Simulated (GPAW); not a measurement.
**benzene-1,4-diselenol between two Ag chains: relaxation, then transmission at several levels**

How well does benzene-1,4-diselenol between two Ag chains conduct once its atoms have relaxed, and how much do cheaper levels lose?

Method: GPAW LCAO, PAW setups; relaxation of the junction within the symmetry of its start, lead ends held, in the first sound run; inputs show where later runs differ, in GPAW 26.7.0.

## Step 1: Set-up

The cell holds 26 atoms: 14 Ag, 2 Se, 6 C and 4 H. Its edges and angles: a = 10.803 Å, b = 11.518 Å, c = 42.515 Å, α = 90.0°, β = 90.0°, γ = 90.0°. Regions: left lead, 7 atoms (7 Ag); channel, 12 atoms (2 Se, 6 C and 4 H); right lead, 7 atoms (7 Ag). Vacuum lies along a and b. The structure is stacked along c, and the current runs across the ab planes.

## Step 2: Relaxation

Transmission follows bond lengths closely, so the atoms between the held lead ends are relaxed first, within whatever symmetry the start has.

File run.py:

```python
import json
from ase import Atoms
from ase.constraints import FixAtoms
from ase.optimize import BFGS
from gpaw import GPAW, FermiDirac

device = Atoms(
    ['Ag', 'Ag', 'Ag', 'Ag', 'Ag', 'Ag', 'Ag', 'Se', 'C', 'H', 'H', 'C', 'C', 'C', 'C', 'H', 'H', 'C', 'Se', 'Ag', 'Ag', 'Ag', 'Ag', 'Ag', 'Ag', 'Ag'],
    positions=[
        [5.40150, 5.75900, 1.33000],
        [5.40150, 5.75900, 3.99000],
        [5.40150, 5.75900, 6.65000],
        [5.40150, 5.75900, 9.31000],
        [5.40150, 5.75900, 11.97000],
        [5.40150, 5.75900, 14.63000],
        [5.40150, 5.75900, 17.29000],
        [5.40150, 3.25144, 17.93826],
        [5.40150, 3.25000, 19.85728],
        [3.25000, 3.25068, 20.02104],
        [7.55301, 3.25068, 20.02104],
        [4.18982, 3.25009, 20.55808],
        [6.61319, 3.25008, 20.55808],
        [4.18982, 3.25009, 21.95676],
        [6.61319, 3.25009, 21.95676],
        [3.25000, 3.25068, 22.49381],
        [7.55301, 3.25068, 22.49381],
        [5.40150, 3.25000, 22.65757],
        [5.40150, 3.25144, 24.57659],
        [5.40150, 5.75900, 25.22485],
        [5.40150, 5.75900, 27.88485],
        [5.40150, 5.75900, 30.54485],
        [5.40150, 5.75900, 33.20485],
        [5.40150, 5.75900, 35.86485],
        [5.40150, 5.75900, 38.52485],
        [5.40150, 5.75900, 41.18485]],
    cell=[[10.80301, 0.0, 0.0], [0.0, 11.51799, 0.0], [0.0, 0.0, 42.51485]],
    pbc=True)

device.set_constraint(FixAtoms([0, 1, 2, 3, 4, 5, 20, 21, 22, 23, 24, 25]))
device.calc = GPAW(mode='lcao', basis='dzp', xc='PBE', h=0.18,
                   kpts={'size': (1, 1, 2), 'gamma': True},
                   symmetry={'tolerance': 1e-3, 'extra_ids': [1, 1, 1, 1, 1, 1, 0, 0, 0, 0, 0, 0, 0, 0, 0, 0, 0, 0, 0, 0, 1, 1, 1, 1, 1, 1]},
                   occupations=FermiDirac(0.1), maxiter=250,
                   mixer=dict(beta=0.1, nmaxold=8, weight=100.0),
                   convergence=dict(density=0.0001), txt='relax.txt')
path = []
opt = BFGS(device, maxstep=0.15)
opt.attach(lambda: path.append((device.get_potential_energy(), device.positions.tolist(), device.get_forces().tolist())))
relaxed = bool(opt.run(fmax=0.05, steps=50))
json.dump(dict(relaxed=relaxed, path=path, positions=device.positions.tolist(), moments=device.get_magnetic_moments().tolist(),
               forces=device.get_forces(apply_constraint=False).tolist()), open('result.json', 'w'))
```

The run is started by

```sh
$ OMP_NUM_THREADS=1 OPENBLAS_NUM_THREADS=1 python run.py
```

Output:

```text
Step          Energy          fmax
BFGS:    0      -84.641177        1.114113
BFGS:    1      -84.711417        0.868795
BFGS:    2      -84.769036        0.483155
BFGS:    3      -84.809590        0.369060
BFGS:    4      -84.816901        0.204459
BFGS:    5      -84.820648        0.094176
BFGS:    6      -84.822187        0.139024
BFGS:    7      -84.824586        0.162434
BFGS:    8      -84.829137        0.200474
BFGS:    9      -84.834570        0.168279
BFGS:   10      -84.837110        0.109003
BFGS:   11      -84.840593        0.103559
BFGS:   12      -84.842550        0.117840
BFGS:   13      -84.844400        0.069875
BFGS:   14      -84.845806        0.081540
BFGS:   15      -84.846718        0.077030
BFGS:   16      -84.848873        0.256031
BFGS:   17      -84.851803        0.178676
BFGS:   18      -84.855170        0.065046
BFGS:   19      -84.857343        0.062092
BFGS:   20      -84.858552        0.045434
```

Elapsed: 16 min, on 1 thread of Arm Neoverse V2, shared host; peak memory 2.6 GiB.

Step by step:

| step | energy less that of the first step (eV) | largest force (eV/Å) |
| --- | --- | --- |
| 1 | 0.0000 | 1.1141 |
| 2 | -0.0729 | 0.8688 |
| 3 | -0.1321 | 0.4832 |
| 4 | -0.1750 | 0.3691 |
| 5 | -0.1830 | 0.2045 |
| 6 | -0.1871 | 0.0942 |
| 7 | -0.1889 | 0.1390 |
| 8 | -0.1915 | 0.1624 |
| 9 | -0.1963 | 0.2005 |
| 10 | -0.2020 | 0.1683 |
| 11 | -0.2047 | 0.1090 |
| 12 | -0.2081 | 0.1036 |
| 13 | -0.2101 | 0.1178 |
| 14 | -0.2117 | 0.0699 |
| 15 | -0.2130 | 0.0815 |
| 16 | -0.2139 | 0.0770 |
| 17 | -0.2160 | 0.2560 |
| 18 | -0.2182 | 0.1787 |
| 19 | -0.2217 | 0.0650 |
| 20 | -0.2236 | 0.0621 |
| 21 | -0.2251 | 0.0454 |

The atoms that moved most (Å):

```csv
atom,dx,dy,dz,length
Ag20,0.000,-0.199,0.013,0.200
Ag7,0.000,-0.199,-0.013,0.200
C18,0.000,0.080,0.029,0.085
C9,0.000,0.080,-0.029,0.085
C12,-0.010,0.083,-0.002,0.083
C15,0.010,0.083,0.002,0.083
C14,-0.010,0.083,0.002,0.083
C13,0.010,0.083,-0.002,0.083
```

The relaxed structure:

```cif
data_structure
_symmetry_space_group_name_H-M 'P 1'
_symmetry_Int_Tables_number 1
_cell_length_a 10.8030
_cell_length_b 11.5180
_cell_length_c 42.5148
_cell_angle_alpha 90.000
_cell_angle_beta 90.000
_cell_angle_gamma 90.000
_cell_volume 5290.08
loop_
_atom_site_label
_atom_site_type_symbol
_atom_site_fract_x
_atom_site_fract_y
_atom_site_fract_z
_atom_site_occupancy
Ag1 Ag 0.50000 0.50000 0.03128 1
Ag2 Ag 0.50000 0.50000 0.09385 1
Ag3 Ag 0.50000 0.50000 0.15642 1
Ag4 Ag 0.50000 0.50000 0.21898 1
Ag5 Ag 0.50000 0.50000 0.28155 1
Ag6 Ag 0.50000 0.50000 0.34412 1
Ag7 Ag 0.50000 0.48269 0.40637 1
Se8 Se 0.50000 0.27640 0.42130 1
C9 C 0.50000 0.28910 0.46639 1
H10 H 0.29812 0.28734 0.47046 1
H11 H 0.70188 0.28734 0.47046 1
C12 C 0.38688 0.28936 0.48350 1
C13 C 0.61312 0.28935 0.48350 1
C14 C 0.38688 0.28936 0.51650 1
C15 C 0.61312 0.28936 0.51650 1
H16 H 0.29812 0.28734 0.52954 1
H17 H 0.70188 0.28734 0.52954 1
C18 C 0.50000 0.28910 0.53361 1
Se19 Se 0.50000 0.27640 0.57870 1
Ag20 Ag 0.50000 0.48269 0.59363 1
Ag21 Ag 0.50000 0.50000 0.65588 1
Ag22 Ag 0.50000 0.50000 0.71845 1
Ag23 Ag 0.50000 0.50000 0.78102 1
Ag24 Ag 0.50000 0.50000 0.84358 1
Ag25 Ag 0.50000 0.50000 0.90615 1
Ag26 Ag 0.50000 0.50000 0.96872 1
```

The relaxation lowered the energy of the cell by 0.225 eV (energies extrapolated to zero smearing; the optimiser's log prints free energies). The largest force left on a free atom is 0.045 eV/Å.

## Step 3: GPAW, dzp

The script solves lead and junction separately, takes H and S in the orbital basis, and joins semi-infinite leads through their self-energies; the dzp basis is the working standard.

This step: GPAW LCAO, PAW setups; Landauer transmission from Green's functions with principal layers (ASE), zero bias (GPAW 26.7.0).

File run.py:

```python
import json
import numpy as np
from ase import Atoms
from ase.transport.calculators import TransportCalculator
from gpaw import GPAW, FermiDirac
from gpaw.lcao.tools import get_lcao_hamiltonian
from scipy.linalg import eigh

# The junction with lead layers at both ends, along the third cell vector
device = Atoms(
    ['Ag', 'Ag', 'Ag', 'Ag', 'Ag', 'Ag', 'Ag', 'Se', 'C', 'H', 'H', 'C', 'C', 'C', 'C', 'H', 'H', 'C', 'Se', 'Ag', 'Ag', 'Ag', 'Ag', 'Ag', 'Ag', 'Ag'],
    positions=[
        [5.40150, 5.75900, 1.33000],
        [5.40150, 5.75900, 3.99000],
        [5.40150, 5.75900, 6.65000],
        [5.40150, 5.75900, 9.31000],
        [5.40150, 5.75900, 11.97000],
        [5.40150, 5.75900, 14.63000],
        [5.40150, 5.55965, 17.27666],
        [5.40150, 3.18356, 17.91158],
        [5.40150, 3.32990, 19.82851],
        [3.22055, 3.30957, 20.00164],
        [7.58246, 3.30957, 20.00164],
        [4.17952, 3.33279, 20.55588],
        [6.62349, 3.33278, 20.55588],
        [4.17952, 3.33279, 21.95896],
        [6.62349, 3.33279, 21.95896],
        [3.22055, 3.30957, 22.51321],
        [7.58246, 3.30957, 22.51321],
        [5.40150, 3.32990, 22.68634],
        [5.40150, 3.18356, 24.60327],
        [5.40150, 5.55965, 25.23819],
        [5.40150, 5.75900, 27.88485],
        [5.40150, 5.75900, 30.54485],
        [5.40150, 5.75900, 33.20485],
        [5.40150, 5.75900, 35.86485],
        [5.40150, 5.75900, 38.52485],
        [5.40150, 5.75900, 41.18485]],
    cell=[[10.80301, 0.0, 0.0], [0.0, 11.51799, 0.0], [0.0, 0.0, 42.51485]],
    pbc=True)

# One principal layer of the lead: the first 4 atoms of the device
lead = Atoms(
    ['Ag', 'Ag', 'Ag', 'Ag'],
    positions=[
        [5.40150, 5.75900, 1.33000],
        [5.40150, 5.75900, 3.99000],
        [5.40150, 5.75900, 6.65000],
        [5.40150, 5.75900, 9.31000]],
    cell=[[10.80301, 0.0, 0.0], [0.0, 11.51799, 0.0], [0.0, 0.0, 10.64]],
    pbc=True)

settings = dict(mode='lcao', basis='dzp', xc='PBE', h=0.2,
                occupations=FermiDirac(0.1), maxiter=250,
                mixer=dict(beta=0.1, nmaxold=8, weight=100.0),
                convergence=dict(density=0.0001))
energies = np.arange(-2, 2 + 1e-9, 0.025)
eta = 0.0001
n1, n2 = 1, 1
# k and -k transmit alike, so half of the mesh across the current serves
mesh = [(i, j) for i in range(n1) for j in range(n2) if (i, j) <= (-i % n1, -j % n2)]
weights = np.array([1 if (i, j) == (-i % n1, -j % n2) else 2 for i, j in mesh]) / (n1 * n2)

# [... helper functions left out ...]
fermi_lead = ground_state(lead, (1, 1, 11), 'lead.txt')
fermi_device = ground_state(device, (1, 1, 2), 'device.txt')
# [... loop over the mesh left out, but for ...]
        # Shift the lead onto the potential of the device's first layer
        shift = ((H[:, 0, 0] - H0[:, 0, 0]) / S0[0, 0]).real.mean()
# [...]
kT = 8.617333e-5 * 300
bias = [0.1, 0.2, 0.5, 1.0, 1.5, 2.0]
# [... integrals and printing left out ...]
```

Output:

```text
basis functions: device 502, principal layer 108
Fermi level: lead -4.1153 eV, device -3.9395 eV; lead shifted by 0.0009 eV
largest coupling past the next layer 3.56e-05 eV, largest misfit of the first layer 0.032 eV
  E-E_F (eV)   T (one spin)  channels
    -2.000    1.0187e-01    3.0000
    -1.975    1.0219e-01    3.0000
    -1.950    1.0192e-01    3.0000
    -1.925    1.0097e-01    3.0000
    -1.900    1.0680e-01    3.0000
    -1.875    9.4893e-02    3.0000
    -1.850    8.9135e-02    3.0000
    -1.825    8.0451e-02    3.0000
    -1.800    6.5730e-02    3.0000
    -1.775    2.6429e-02    1.0000
    -1.750    3.5311e-02    1.0000
    -1.725    4.3769e-02    1.0000
    -1.700    5.3282e-02    1.0000
    -1.675    6.4129e-02    1.0000
    -1.650    7.5480e-02    1.0000
    -1.625    7.9514e-02    1.0000
[...]
1.825    1.2577e-02    1.0000
     1.850    1.1891e-02    1.0000
     1.875    1.1267e-02    1.0000
     1.900    1.0704e-02    1.0000
     1.925    1.0195e-02    1.0000
     1.950    9.7394e-03    1.0000
     1.975    9.3327e-03    1.0000
     2.000    8.9728e-03    1.0000
conductance at 300 K: 0.39959 G0 a cell; thermopower 3.802 uV/K
current from the zero-bias T(E) at 0.1 V: 3.0918 uA
current from the zero-bias T(E) at 0.2 V: 6.1591 uA
current from the zero-bias T(E) at 0.5 V: 15.013 uA
current from the zero-bias T(E) at 1.0 V: 28.213 uA
current from the zero-bias T(E) at 1.5 V: 40.046 uA
current from the zero-bias T(E) at 2.0 V: 50.333 uA
```

It took 2.5 min on 1 thread; peak memory 2.1 GiB.

Numbers from this step:

| Property | Result |
| --- | --- |
| conductance | 0.3996 G₀ |
| thermopower | 3.802 μV/K |
| largest coupling past the next principal layer | 3.56e-5 eV |
| largest misfit of the first principal layer | 0.03191 eV |
| shift that aligns the lead | 8.67e-4 eV |
| basis functions of the junction | 502 |
| basis functions of a principal layer | 108 |
| transmission at the Fermi level (one spin) | 0.4011 |
| open channels of the lead at the Fermi level (one spin) | 1 |

One spin. Table of transmission, zone mean by energy, zero at the Fermi level:

```csv
energy (eV),"transmission, zone mean"
-2.000,0.102
-1.900,0.107
-1.800,0.0657
-1.700,0.0533
-1.625,0.0795
-1.600,3.1e-4
-1.500,2.3e-10
-1.400,2.3e-10
-1.300,2.4e-10
-1.200,2.9e-10
-1.100,3.1e-8
-1.000,0.359
-0.900,0.395
-0.800,0.404
-0.700,0.405
-0.600,0.399
-0.500,0.394
-0.400,0.397
-0.300,0.406
-0.200,0.415
-0.150,0.417
-0.100,0.415
0.000,0.401
0.100,0.374
0.200,0.339
0.300,0.304
0.400,0.272
0.500,0.243
0.600,0.217
0.700,0.191
0.800,0.165
0.900,0.139
1.000,0.113
1.100,0.0894
1.200,0.0691
1.300,0.0525
1.400,0.0395
1.500,0.0297
1.600,0.0224
1.700,0.0171
1.800,0.0133
1.900,0.0107
2.000,0.00897
```

Crossings of the lead's bands, unfolded to its shortest repeat. Open channels, zone mean against energy, zero at the Fermi level:

```
energy (eV)  open channels, zone mean
     -2.000                         3
     -1.800                         3
     -1.600                         0
     -1.400                         0
     -1.200                         0
     -1.000                         1
     -0.800                         1
     -0.600                         1
     -0.400                         1
     -0.200                         1
      0.000                         1
      0.200                         1
      0.400                         1
      0.600                         1
      0.800                         1
      1.000                         1
      1.200                         1
      1.400                         1
      1.600                         1
      1.800                         1
      2.000                         1
```

Not self-consistent under bias; the bias window is split evenly. Current through one cell, from the zero-bias transmission against bias:

```csv
bias (V),"current through one cell, from the zero-bias transmission (μA)"
0.100,3.09
0.200,6.16
0.500,15.0
1.000,28.2
1.500,40.0
2.000,50.3
```

The transmission of the three most open eigenchannels by energy, zero at the Fermi level:

| energy (eV) | channel 1 | channel 2 | channel 3 |
| --- | --- | --- | --- |
| -2.000 | 0.102 | 3.2e-4 | 5.3e-6 |
| -1.900 | 0.0983 | 0.00836 | 1.2e-4 |
| -1.800 | 0.0657 | 2.3e-5 | 6.8e-6 |
| -1.700 | 0.0533 | 1.9e-10 | 0 |
| -1.600 | 3.1e-4 | 1.9e-10 | 0 |
| -1.500 | 2.3e-10 | 0 | 0 |
| -1.400 | 2.3e-10 | 0 | 0 |
| -1.300 | 2.4e-10 | 0 | 0 |
| -1.200 | 2.9e-10 | 0 | 0 |
| -1.100 | 3.1e-8 | 0 | 0 |
| -1.000 | 0.359 | 2.8e-12 | 0 |
| -0.900 | 0.395 | 1.2e-10 | 0 |
| -0.800 | 0.404 | 1.5e-10 | 0 |
| -0.700 | 0.405 | 1.7e-10 | 0 |
| -0.600 | 0.399 | 1.7e-10 | 0 |
| -0.500 | 0.394 | 1.8e-10 | 0 |
| -0.400 | 0.397 | 1.8e-10 | 0 |
| -0.300 | 0.406 | 1.8e-10 | 0 |
| -0.200 | 0.415 | 1.9e-10 | 0 |
| -0.100 | 0.415 | 1.9e-10 | 0 |
| 0.000 | 0.401 | 1.9e-10 | 0 |
| 0.100 | 0.374 | 1.9e-10 | 0 |
| 0.200 | 0.339 | 1.9e-10 | 0 |
| 0.300 | 0.304 | 1.9e-10 | 0 |
| 0.400 | 0.272 | 1.9e-10 | 0 |
| 0.500 | 0.243 | 2.0e-10 | 0 |
| 0.600 | 0.217 | 2.0e-10 | 0 |
| 0.700 | 0.191 | 2.0e-10 | 0 |
| 0.800 | 0.165 | 2.0e-10 | 0 |
| 0.900 | 0.139 | 2.0e-10 | 0 |
| 1.000 | 0.113 | 2.0e-10 | 0 |
| 1.100 | 0.0894 | 2.0e-10 | 0 |
| 1.200 | 0.0691 | 2.0e-10 | 0 |
| 1.300 | 0.0525 | 2.0e-10 | 0 |
| 1.400 | 0.0395 | 2.0e-10 | 0 |
| 1.500 | 0.0297 | 1.9e-10 | 0 |
| 1.600 | 0.0224 | 1.9e-10 | 0 |
| 1.700 | 0.0171 | 1.9e-10 | 0 |
| 1.800 | 0.0133 | 1.9e-10 | 0 |
| 1.900 | 0.0107 | 1.8e-10 | 0 |
| 2.000 | 0.00897 | 1.8e-10 | 0 |

Couplings past the next layer reach 3.6e-5 eV, small enough to drop; the matrix elements of the cell's first layer differ from the bulk lead's by up to 0.032 eV. That layer keeps its own values in the calculation, and only beyond it is the lead taken as perfect. The Fermi levels of lead and junction count from different zeros of potential, one for each periodic cell; with both set to zero, the small remaining shift is what aligns them. By hand: G = 0.3996 × 77.48 μS = 31.0 μS, a resistance of 32.3 kΩ; at 0.1 V a linear junction would pass 3.10 μA, and the integral over the bias window gives 3.09 μA. Mott's formula, S = -(π²/3)(k_B²T/e) d ln T/dE, has the prefactor 7.33 μV/K·eV at 300 K; T = 0.4060 at -0.025 eV and 0.3954 at 0.025 eV give a slope of -0.533 per eV and S = 3.90 μV/K, beside 3.80 μV/K from the thermal integral, which interpolates the same grid.

[end of part 1 of 3]

[Logs are printed without paths, hosts, clocks, repeated set-up lines and the standing remarks that a program may print on its own settings, such as how far it seeks lower states.]

[Hosts, paths, dates, database ids (printed as entryN), source tags and the programs' standing remarks are cut or masked in the printed files.]
